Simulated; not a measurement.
Computed results, one entry a study.

**Stack of 1T-PbI2 under stanene, unshifted in a perpendicular field**

The cell holds 5 atoms: 2 I, 1 Pb and 2 Sn. Its edges and angles: a = 4.604 Å, b = 4.604 Å, c = 26.031 Å, α = 90.0°, β = 90.0°, γ = 120.0°. Regions: layer 1: 1T-PbI2, 3 atoms (2 I and 1 Pb); layer 2: stanene, 2 atoms (2 Sn). Vacuum lies along c.

| Quantity | Value |
| --- | --- |
| method | plane-wave DFT, PBE-D3(BJ), built-in PAW (and 4 further levels or steps) |
| program | unnamed code |
| settings of one run | cutoff 420 eV, 12×12×1 k-mesh, smearing width 0.02585 eV, 2 layers, stack of 1T-PbI2 under stanene, unshifted |
| cost | 12 runs, 18 min in all on 4 threads of Arm Neoverse V1, shared host (the runs of this entry) |
| notes | The program’s warnings: xc potential rough in thin density. Semilocal functionals give gaps that are too small, and excitons are not included. The field series itself is without spin-orbit coupling. |
| gap without field | 0.0845 eV |
| ionisation energy, upper face | 4.35 eV |
| electron affinity, upper face | 4.26 eV |
| step between the vacuum levels | -0.0642 eV |
| equivalent conductor thickness, atoms held | 9.64 Å |
| equivalent conductor thickness, atoms relaxed | 9.83 Å |
| largest split over 2k that stays linear in k at 0.3 V/Å | 0.457 eV Å |

The induced dipole equals that of a perfect conductor 9.64 Å thick, while the outer atoms lie 8.03 Å apart; an out-of-plane ε follows only once a thickness t is chosen, by 1 − 1/ε = 9.64 Å / t. The two faces differ: the vacuum level above lies 0.06 eV lower than the one below.

[Hosts, paths, dates, database ids (printed as entryN), source tags and the programs' standing remarks are cut or masked in the printed files.]

[Maps of the electrostatic potential energy from the program leave out the sawtooth potential of an applied field or a dipole correction, so their vacuum need not be flat; planar profiles and work functions include it.]
